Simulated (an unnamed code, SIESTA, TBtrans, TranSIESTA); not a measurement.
## Os chain with an N atom bridging one bond: electron transport

Aim: how much does the transmission of Os chain with an N atom bridging one bond hang on the level of theory, and what does each level cost? The current runs along the third cell vector; the first and last atoms are layers of the leads.

Calculated with SIESTA 5.4.2, TranSIESTA 5.4.2, TBtrans 5.4.2 and the unnamed code; PBE, numerical atomic orbitals (DZP), PseudoDojo norm-conserving files converted to PSML; other levels are named step by step, in the first sound run; inputs show where later runs differ.

## Step 1: Set-up

The cell holds 13 atoms: 12 Os and 1 N. Cell: a = 9.000 Å, b = 9.000 Å, c = 27.560 Å, α = 90.0°, β = 90.0°, γ = 90.0°. Regions: left electrode layer, 4 atoms (4 Os); scattering region, 5 atoms (4 Os and 1 N); right electrode layer, 4 atoms (4 Os). Vacuum lies along a and b. The structure's axis is c.

As a file:

```xyz
13
Lattice="9.0000 0.0000 0.0000 0.0000 9.0000 0.0000 0.0000 0.0000 27.5600" Properties=species:S:1:pos:R:3
Os    4.5000    4.5000    1.1400
Os    4.5000    4.5000    3.4200
Os    4.5000    4.5000    5.7000
Os    4.5000    4.5000    7.9800
Os    4.5000    4.5000   10.2600
Os    4.5000    4.5000   12.5400
N     5.6983    4.5000   13.7800
Os    4.5000    4.5000   15.0200
Os    4.5000    4.5000   17.3000
Os    4.5000    4.5000   19.5800
Os    4.5000    4.5000   21.8600
Os    4.5000    4.5000   24.1400
Os    4.5000    4.5000   26.4200
```

## Step 2: One principal layer of the lead

The half-infinite leads enter through self-energies, which come from the Hamiltonian of one bulk principal layer. This run also gives the lead's Fermi level, to which the junction is matched.

File ELEC.fdf:

```
SystemLabel ELEC
NumberOfAtoms 4
NumberOfSpecies 2
%block ChemicalSpeciesLabel
  1 76 Os
  2 7 N
%endblock ChemicalSpeciesLabel
LatticeConstant 1.0 Ang
%block LatticeVectors
  9.000000 0.000000 0.000000
  0.000000 9.000000 0.000000
  0.000000 0.000000 9.120000
%endblock LatticeVectors
AtomicCoordinatesFormat Ang
%block AtomicCoordinatesAndAtomicSpecies
  4.500000 4.500000 1.140000 1
  4.500000 4.500000 3.420000 1
  4.500000 4.500000 5.700000 1
  4.500000 4.500000 7.980000 1
%endblock AtomicCoordinatesAndAtomicSpecies
XC.Functional GGA
XC.Authors PBE
PAO.BasisSize DZP
PAO.EnergyShift 0.01 Ry
PAO.SplitNorm 0.15
Mesh.Cutoff 300 Ry
ElectronicTemperature 300 K
Spin non-polarized
MaxSCFIterations 200
SCF.MustConverge true
SCF.DM.Tolerance 0.0001
SCF.H.Tolerance 0.001 eV
SCF.Mixer.Method Pulay
SCF.Mixer.Weight 0.1
SCF.Mixer.History 10
WriteMullikenPop 1
%block kgrid.MonkhorstPack
  1 0 0 0.0
  0 1 0 0.0
  0 0 34 0.0
%endblock kgrid.MonkhorstPack
Diag.ParallelOverK true
TS.HS.Save true
TS.DE.Save true
```

The run is started by

```
$ OMP_NUM_THREADS=1 mpirun -n 2 siesta ELEC.fdf > dzp.lead.out
```

What it wrote:

```text
[set-up: chosen lines alone; mixer, timer, moment and ruler lines and repeats of a warning are left out throughout]
                           *  WELCOME TO SIESTA  *
reinit: Reading from file ELEC.fdf
reinit: System Label: ELEC
Semicore shell(s) with  8 electrons included in the valence for Os
%block PAO.Basis                 # Define Basis set
# WARNING: This information might be incomplete!
Os                    5                    # Species label, number of l-shells
 n=5   0   1                         # n, l, Nzeta
   2.625
   1.000
 n=6   0   2                         # n, l, Nzeta
   6.445      4.724
   1.000      1.000
 n=5   1   1                         # n, l, Nzeta
   3.094
   1.000
 n=6   1   1                         # n, l, Nzeta
   6.445
   1.000
 n=5   2   2                         # n, l, Nzeta
   5.057      3.452
   1.000      1.000
N                     2                    # Species label, number of l-shells
 n=2   0   2                         # n, l, Nzeta
   3.944      2.617
   1.000      1.000
 n=2   1   2 P   1                   # n, l, Nzeta, Polarization, NzetaPol
   4.781      3.167
   1.000      1.000
%endblock PAO.Basis
siesta: System type = chain
initatomlists: Number of atoms, orbitals, and projectors:      4    76   128
redata: Spin configuration                          = none
redata: Mesh Cutoff                                 =   300.0000 Ry
redata: Max. number of SCF Iter                     =      200
Total number of electrons:    64.000000
siesta: k-grid: Number of k-points = 18
Attempting to read DM from file... Failed...
InitMesh: MESH = 96 x 96 x 96 = 884736
InitMesh: Mesh cutoff (required, used) =   300.000   306.235 Ry
[...]
iscf     Eharris(eV)        E_KS(eV)     FreeEng(eV)     dDmax    Ef(eV) dHmax(eV)
   scf:    1   -10966.601297   -10981.471711   -10981.492714  0.848237 -2.391287  8.787358
   scf:    2   -10985.124732   -10983.379779   -10983.400747  0.152729 -2.848530  6.635862
   scf:    3   -10986.956484   -10985.843724   -10985.864916  0.409640 -4.259028  0.325378
   scf:    4   -10985.848103   -10985.848285   -10985.869934  0.015498 -4.318267  0.195602
   scf:    5   -10985.851679   -10985.851313   -10985.874363  0.033090 -4.199264  0.063079
   scf:    6   -10985.850925   -10985.851158   -10985.874086  0.003527 -4.187109  0.101585
   scf:    7   -10985.853691   -10985.852653   -10985.874854  0.007551 -4.217984  0.018172
   scf:    8   -10985.852548   -10985.852601   -10985.874872  0.000279 -4.217786  0.015928
   scf:    9   -10985.852238   -10985.852425   -10985.874887  0.000703 -4.218008  0.008508
   scf:   10   -10985.852511   -10985.852470   -10985.874893  0.000674 -4.220973  0.000301
   scf:   11   -10985.852473   -10985.852471   -10985.874893  0.000011 -4.220996  0.000289
SCF Convergence by DM+H criterion
max |DM_out - DM_in|         :     0.0000108421
max |H_out - H_in|      (eV) :     0.0002888848
SCF cycle converged after 11 iterations
[...]
siesta: E_KS(eV) =           -10985.8525
[...]
Max    0.000000    constrained
[...]
siesta: Final energy (eV):
siesta:  Band Struct. =   -2105.580864
siesta:       Kinetic =    3068.391018
siesta:       Hartree =    7968.968959
siesta:         Edftu =       0.000000
siesta:       Eso     =       0.000000
siesta:    Ext. field =       0.000000
siesta:         Exch. =   -2098.014127
siesta:         Corr. =    -137.199423
siesta:     Bulk bias =       0.000000
siesta:   Exch.-corr. =   -2235.213550
siesta:  Ion-electron =  -19583.202083
siesta:       Ion-ion =    -204.796815
siesta:       Ekinion =       0.000000
siesta: D3 dispersion =       0.000000
siesta:         Total =  -10985.852471
siesta:         Fermi =      -4.220996
[...]
WARNING: BASIS_ENTHALPY and BASIS_HARRIS_ENTHALPY files are deprecated. They will be removed in future releases.
[...]
Mulliken Atomic Populations:
Atom #   charge [q] valence [e]  Species
     1    -0.000000   16.000000  Os
     2     0.000000   16.000000  Os
     3    -0.000000   16.000000  Os
     4     0.000000   16.000000  Os
--------------------
 Total    -0.000000
[...]
Job completed
Job completed
```

The job ended after 5.8 s (2 MPI ranks of Arm Neoverse V2, shared host; peak memory 0.45 GiB).

This step gave:

* free energy: -10985.8749 eV
* Fermi energy: -4.221 eV
* orbitals: 76
* largest coupling past the next principal layer: 0 eV

SIESTA lists orbital radii in bohr. The longest on the lead's atoms, 6.45 bohr, is 3.41 Å, so two such orbitals overlap up to 6.82 Å; the nearest atoms of layers two apart are 11.40 Å apart. The projectors of the pseudopotentials let the Hamiltonian reach a little farther than the overlap.

A principal layer may touch only the next one. The stored Hamiltonian has no element past the next layer.

## Step 3: The junction at zero bias, case PBE, DZP

This step: PBE, numerical atomic orbitals (DZP), PseudoDojo norm-conserving files converted to PSML; open system by non-equilibrium Green functions (TranSIESTA 5.4.2).

Now the junction itself. A periodic cycle gives a start, then the density is found from Green functions with open boundaries, summed on a complex contour that starts below the deepest valence shell.

File DEV.fdf:

```
SystemLabel DEV
NumberOfAtoms 13
NumberOfSpecies 2
%block ChemicalSpeciesLabel
  1 76 Os
  2 7 N
%endblock ChemicalSpeciesLabel
LatticeConstant 1.0 Ang
%block LatticeVectors
  9.000000 0.000000 0.000000
  0.000000 9.000000 0.000000
  0.000000 0.000000 27.560000
%endblock LatticeVectors
AtomicCoordinatesFormat Ang
%block AtomicCoordinatesAndAtomicSpecies
  4.500000 4.500000 1.140000 1
  4.500000 4.500000 3.420000 1
  4.500000 4.500000 5.700000 1
  4.500000 4.500000 7.980000 1
  4.500000 4.500000 10.260000 1
  4.500000 4.500000 12.540000 1
  5.698314 4.500000 13.780000 2
  4.500000 4.500000 15.020000 1
  4.500000 4.500000 17.300000 1
  4.500000 4.500000 19.580000 1
  4.500000 4.500000 21.860000 1
  4.500000 4.500000 24.140000 1
  4.500000 4.500000 26.420000 1
%endblock AtomicCoordinatesAndAtomicSpecies
XC.Functional GGA
XC.Authors PBE
PAO.BasisSize DZP
PAO.EnergyShift 0.01 Ry
PAO.SplitNorm 0.15
Mesh.Cutoff 300 Ry
ElectronicTemperature 300 K
Spin non-polarized
MaxSCFIterations 200
SCF.MustConverge true
SCF.DM.Tolerance 0.002
SCF.H.Tolerance 0.03 eV
TS.SCF.DM.Tolerance 0.0001
TS.SCF.H.Tolerance 2.205e-04 Ry
SCF.Mixer.Method Pulay
SCF.Mixer.Weight 0.1
SCF.Mixer.History 10
WriteMullikenPop 1
%block kgrid.MonkhorstPack
  1 0 0 0.0
  0 1 0 0.0
  0 0 6 0.0
%endblock kgrid.MonkhorstPack
%block TS.Elecs
  Left
  Right
%endblock TS.Elecs
%block TS.Elec.Left
  HS ELEC.TSHS
  DM-init bulk
  chemical-potential Left
  semi-inf-direction -A3
  electrode-position 1
  bulk true
  Eta 0.0001 eV
  Out-of-core true
  tbt.Out-of-core false
%endblock TS.Elec.Left
%block TS.Elec.Right
  HS ELEC.TSHS
  DM-init bulk
  chemical-potential Right
  semi-inf-direction +A3
  electrode-position end -1
  bulk true
  Eta 0.0001 eV
  Out-of-core true
  tbt.Out-of-core false
%endblock TS.Elec.Right
%block TS.ChemPots
  Left
  Right
%endblock TS.ChemPots
%block TS.ChemPot.Left
  mu V/2
  contour.eq
    begin
      C-Left
      T-Left
    end
%endblock TS.ChemPot.Left
%block TS.Contour.C-Left
  part circle
  from -110.0 eV + V/2 to -10 kT + V/2
  points 40
  method g-legendre
%endblock TS.Contour.C-Left
%block TS.Contour.T-Left
  part tail
  from prev to inf
  points 10
  method g-fermi
%endblock TS.Contour.T-Left
%block TS.ChemPot.Right
  mu -V/2
  contour.eq
    begin
      C-Right
      T-Right
    end
%endblock TS.ChemPot.Right
%block TS.Contour.C-Right
  part circle
  from -110.0 eV - V/2 to -10 kT - V/2
  points 40
  method g-legendre
%endblock TS.Contour.C-Right
%block TS.Contour.T-Right
  part tail
  from prev to inf
  points 10
  method g-fermi
%endblock TS.Contour.T-Right
TS.Elecs.Neglect.Principal true
TS.Contours.Eq.Pole 2.5 eV
%block TS.Contours.nEq
  neq
%endblock TS.Contours.nEq
%block TS.Contour.nEq.neq
  part line
  from -|V|/2 - 5 kT to |V|/2 + 5 kT
  delta 0.02 eV
  method mid-rule
%endblock TS.Contour.nEq.neq
SaveElectrostaticPotential true
DM.UseSaveDM true
SolutionMethod transiesta
TS.Voltage 0 eV
TS.SCF.dQ.Converge false
TS.Contours.nEq.Eta 0.005 eV
```

The run is started by

```
$ OMP_NUM_THREADS=1 mpirun -n 2 siesta DEV.fdf > dzp.scf0.out
```

What it wrote:

```text
[set-up: chosen lines alone; mixer, timer, moment and ruler lines and repeats of a warning are left out throughout]
                           *  WELCOME TO SIESTA  *
reinit: Reading from file DEV.fdf
reinit: System Label: DEV
Semicore shell(s) with  8 electrons included in the valence for Os
# WARNING: This information might be incomplete!
siesta: System type = chain
initatomlists: Number of atoms, orbitals, and projectors:     13   241   392
redata: Spin configuration                          = none
redata: Mesh Cutoff                                 =   300.0000 Ry
redata: Max. number of SCF Iter                     =      200
Total number of electrons:   197.000000
siesta: k-grid: Number of k-points = 4
ts: Voltage                                         =    0.0000 Volts
ts: Electronic temperature                          =  300.000000 K
ts: Solution method                                 =    BTD
ts:           >> Electrodes <<
ts: >> Left
ts:   Semi-infinite direction for electrode         = negative wrt. E3
ts:   Chemical shift                                =    0.000000 eV
ts:   Electronic temperature                        =  300.000000 K
ts:   Bulk H, S in electrode region                 =    T
ts: >> Right
ts:   Semi-infinite direction for electrode         = positive wrt. E3
ts:   Chemical shift                                =    0.000000 eV
ts:   Electronic temperature                        =  300.000000 K
ts:   Bulk H, S in electrode region                 =    T
ts:            >> Residual contour <<
ts:    Number of poles                              =   16
ts:          >> Equilibrium contour <<
 Left principal cell is perfect!
 Right principal cell is perfect!
Attempting to read DM, EDM from TSDE file... Failed...
Attempting to read DM from file... Failed...
transiesta: Initialization run using siesta
InitMesh: MESH = 96 x 96 x 288 = 2654208
InitMesh: Mesh cutoff (required, used) =   300.000   301.806 Ry
[...]
iscf     Eharris(eV)        E_KS(eV)     FreeEng(eV)     dDmax    Ef(eV) dHmax(eV)
   scf:    1   -33144.242750   -33216.841361   -33216.890700  0.929829 -2.409160 17.039924
   scf:    2   -33135.752770   -33198.729318   -33198.802080  0.404422 -2.745086 39.695195
   scf:    3   -33232.456640   -33217.801163   -33217.873475  0.104701 -2.817694 27.739640
   scf:    4   -33182.283287   -33211.075771   -33211.156041  0.404227 -3.320741 25.321786
   scf:    5   -33226.937383   -33225.100316   -33225.167269  0.287501 -3.803359 21.890299
   scf:    6   -33234.933143   -33232.083402   -33232.152638  0.202385 -3.892846 16.611743
   scf:    7   -33237.919468   -33236.170143   -33236.232709  0.136521 -4.030236  9.556116
   scf:    8   -33237.320242   -33239.233956   -33239.299125  0.165103 -4.314254  4.211125
   scf:    9   -33239.675708   -33239.550972   -33239.615844  0.043567 -4.338840  3.161553
   scf:   10   -33239.333768   -33239.670640   -33239.738457  0.063527 -4.340389  1.865563
   scf:   11   -33239.554607   -33239.710659   -33239.776402  0.043735 -4.330761  1.054954
   scf:   12   -33239.748214   -33239.753582   -33239.820054  0.016955 -4.314842  0.094545
   scf:   13   -33239.740956   -33239.750700   -33239.817058  0.007091 -4.304820  0.298408
   scf:   14   -33239.754904   -33239.754395   -33239.820800  0.004928 -4.310179  0.071588
   scf:   15   -33239.754703   -33239.754730   -33239.821181  0.001675 -4.306952  0.067625
   scf:   16   -33239.755074   -33239.754984   -33239.821433  0.000978 -4.308289  0.046482
   scf:   17   -33239.755225   -33239.755184   -33239.821640  0.001875 -4.307010  0.018882
SCF Convergence by DM+H criterion
max |DM_out - DM_in|         :     0.0018751591
max |H_out - H_in|      (eV) :     0.0188818726
SCF cycle converged after 17 iterations
[...]
*  WELCOME TO TRANSIESTA  *
[...]
transiesta: Initializing bulk DM in electrodes.
[...]
transiesta: Charge distribution, target =    197.00000
Total charge                  [Q]  :    197.00998
Device                        [D]  :     67.87875
Left                          [E1] :    62.86911
Left                 / device [C1] :     1.13106
Right                         [E2] :    62.86911
Right                / device [C2] :     1.13106
Other                         [O]  :      1.13089
Excess charge                [dQ]  :  9.97853E-03
ts-q:         D        E1        C1        E2        C2         dQ
ts-q:    67.708    62.869     1.135    62.869     1.134 -0.155E+00
[...]
iscf     Eharris(eV)        E_KS(eV)     FreeEng(eV)     dDmax    Ef(eV) dHmax(eV)
ts-scf:    1   -40584.254979   -40584.750914   -40584.750914  0.033040 -4.307010  1.381216
ts-q:    69.187    62.869     1.156    62.869     1.157  0.137E+01
ts-scf:    2   -40584.777102   -40589.510044   -40589.510044  0.196682 -4.307010 10.703774
ts-q:    67.893    62.869     1.135    62.869     1.136  0.326E-01
ts-scf:    3   -40578.022864   -40585.691433   -40585.691433  0.167551 -4.307010  0.310944
ts-q:    67.891    62.869     1.135    62.869     1.135  0.300E-01
ts-scf:    4   -40585.596259   -40585.644877   -40585.644877  0.005050 -4.307010  0.195114
ts-q:    67.868    62.869     1.130    62.869     1.130 -0.229E-02
ts-scf:    5   -40584.526509   -40585.087747   -40585.087747  0.005695 -4.307010  0.106758
ts-q:    67.874    62.869     1.131    62.869     1.131  0.427E-02
ts-scf:    6   -40585.199294   -40585.143473   -40585.143473  0.001784 -4.307010  0.036312
ts-q:    67.882    62.869     1.131    62.869     1.131  0.127E-01
ts-scf:    7   -40585.243457   -40585.193474   -40585.193474  0.002375 -4.307010  0.064733
ts-q:    67.883    62.869     1.130    62.869     1.130  0.125E-01
ts-scf:    8   -40585.095584   -40585.144546   -40585.144546  0.001449 -4.307010  0.055774
ts-q:    67.866    62.869     1.129    62.869     1.129 -0.692E-02
ts-scf:    9   -40584.630841   -40584.888876   -40584.888876  0.003323 -4.307010  0.133882
ts-q:    67.873    62.869     1.130    62.869     1.130  0.118E-02
ts-scf:   10   -40585.100286   -40584.994449   -40584.994449  0.001621 -4.307010  0.056397
ts-q:    67.880    62.869     1.130    62.869     1.130  0.955E-02
ts-scf:   11   -40585.222778   -40585.108543   -40585.108543  0.001482 -4.307010  0.023908
ts-q:    67.877    62.869     1.130    62.869     1.130  0.681E-02
ts-scf:   12   -40585.054312   -40585.081495   -40585.081495  0.000585 -4.307010  0.002493
ts-q:    67.877    62.869     1.130    62.869     1.130  0.681E-02
ts-scf:   13   -40585.080894   -40585.081195   -40585.081195  0.000030 -4.307010  0.001826
SCF Convergence by DM+H criterion
max |DM_out - DM_in|         :     0.0000300972
max |H_out - H_in|      (eV) :     0.0018258609
     Q(TS) - Q(dev)          :     0.0068093217
SCF cycle converged after 13 iterations
[...]
siesta: E_KS(eV) =           -33240.2272
[...]
Max    6.994634    constrained
[...]
Max    6.994634    constrained
[...]
transiesta: Charge distribution, target =    197.00000
Total charge                  [Q]  :    197.00681
Device                        [D]  :     67.87720
Left                          [E1] :    62.86911
Left                 / device [C1] :     1.13025
Right                         [E2] :    62.86911
Right                / device [C2] :     1.13025
Other                         [O]  :      1.13089
Excess charge                [dQ]  :  6.80932E-03
[...]
siesta: Final energy (eV):
siesta:  Band Struct. =   -6412.358041
siesta:       Kinetic =    9400.248455
siesta:       Hartree =   24596.449401
siesta:         Edftu =       0.000000
siesta:       Eso     =       0.000000
siesta:    Ext. field =       0.000000
siesta:         Exch. =   -6372.674237
siesta:         Corr. =    -418.106466
siesta:     Bulk bias =       0.000000
siesta:   Exch.-corr. =   -6790.780703
siesta:  Ion-electron =  -60324.570241
siesta:       Ion-ion =    -121.574148
siesta:       Ekinion =       0.000000
siesta: D3 dispersion =       0.000000
siesta:         Total =  -33240.227236
ts:         E-dN  =       0.000000
ts:     Band Stru =   -2207.094980
ts:       Kinetic =    3274.997618
ts:      Ion-elec =  -61544.173363
ts:         Total =  -40585.081195
siesta:         Fermi =      -4.307010
siesta: Atomic forces (eV/Ang):
siesta:      1    0.000014    0.000000    0.005864
siesta:      2    0.000074   -0.000000   -0.009645
siesta:      3    0.008446    0.000000   -0.052486
siesta:      4   -0.071157   -0.000000    0.319500
siesta:      5    0.415928   -0.000000   -1.035922
siesta:      6   -3.854051   -0.000000   -3.853280
siesta:      7    6.994634   -0.000000    0.000014
siesta:      8   -3.854048    0.000000    3.853305
siesta:      9    0.415929   -0.000000    1.035915
siesta:     10   -0.071158    0.000000   -0.319508
siesta:     11    0.008446   -0.000000    0.052478
siesta:     12    0.000074   -0.000000    0.009637
siesta:     13    0.000014   -0.000000   -0.005871
siesta: ----------------------------------------
siesta:    Tot   -0.006855   -0.000000   -0.000000
[...]
WARNING: BASIS_ENTHALPY and BASIS_HARRIS_ENTHALPY files are deprecated. They will be removed in future releases.
[...]
Mulliken Atomic Populations:
Atom #   charge [q] valence [e]  Species
     1    -0.000000   16.000000  Os
     2     0.000000   16.000000  Os
     3     0.000225   15.999775  Os
     4     0.000096   15.999904  Os
     5     0.002775   15.997225  Os
     6     0.210564   15.789436  Os
     7    -0.434137    5.434137  N
     8     0.210566   15.789434  Os
     9     0.002779   15.997221  Os
    10     0.000096   15.999904  Os
    11     0.000226   15.999774  Os
    12    -0.000000   16.000000  Os
    13     0.000000   16.000000  Os
--------------------
 Total    -0.006809
[...]
dhscf: Vacuum level (max, mean) =    0.387978    0.076373 eV
[...]
Job completed
Job completed
```

Wall time 36 s (2 MPI ranks); peak memory 0.71 GiB.

Numbers from this step:

```
orbitals                         : 241
excess charge of the open region : 0.00681 e
```

The open region is not held to a fixed charge; it ends 0.0068 electron over neutrality, which is small. The largest force on an atom between the electrode layers and over 3 Å from them is 7.0 eV/Å, so this geometry lies far from its minimum at this level.

(Continued in part 2 of 4.)

[Logs are printed without paths, hosts, clocks, repeated set-up lines and the standing remarks that a program may print on its own settings, such as how far it seeks lower states.]

[Hosts, paths, dates, database ids (printed as entryN), source tags and the programs' standing remarks are cut or masked in the printed files.]

[The hand estimate by Mott's formula is printed only where it lies within 25 % of the full integral.]
